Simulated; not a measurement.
# Calculated records

```cif
data_alga3c
_symmetry_space_group_name_H-M 'Pm-3m'
_symmetry_Int_Tables_number 221
_cell_length_a 4.2817
_cell_length_b 4.2817
_cell_length_c 4.2817
_cell_angle_alpha 90.000
_cell_angle_beta 90.000
_cell_angle_gamma 90.000
_cell_volume 78.50
loop_
_atom_site_label
_atom_site_type_symbol
_atom_site_symmetry_multiplicity
_atom_site_Wyckoff_symbol
_atom_site_fract_x
_atom_site_fract_y
_atom_site_fract_z
_atom_site_occupancy
Ga1 Ga 3 c 0.50000 0.00000 0.50000 1
Al1 Al 1 a 0.00000 0.00000 0.00000 1
C1 C 1 b 0.50000 0.50000 0.50000 1
_calc_subject 'A hypothetical structure for AlGa3C'
_calc_method 'DFT, PBEsol, plane-wave PAW, files of the set soft_1, scalar-relativistic, no spin, cell and ions relaxed at zero pressure; PAW set soft_1 (and 1 further level or step)'
_calc_program 'unnamed code'
_calc_settings_of_one_run 'cutoff 420 eV, 7×7×7 k-mesh, Fermi-Dirac occupations, smearing width 0.05 eV, PAW set soft 1'
_calc_cost '2 runs, 8.4 s in all on 4 threads of Arm Neoverse V1, shared host (the runs of this entry)'
_calc_notes 'Bands cross the Fermi level, so it is a metal or semimetal at this level.'
_calc_space_group_relaxed 'Pm-3m'
_calc_conventional_cell 'a = 4.282, b = 4.282, c = 4.282 Å; α = 90.0°, β = 90.0°, γ = 90.0°'
_calc_volume_per_atom '15.70 Å³ (guess 14.04)'
```

[Logs are printed without paths, hosts, clocks, repeated set-up lines and the standing remarks that a program may print on its own settings, such as how far it seeks lower states.]

[Hosts, paths, dates, database ids (printed as entryN), source tags and the programs' standing remarks are cut or masked in the printed files.]
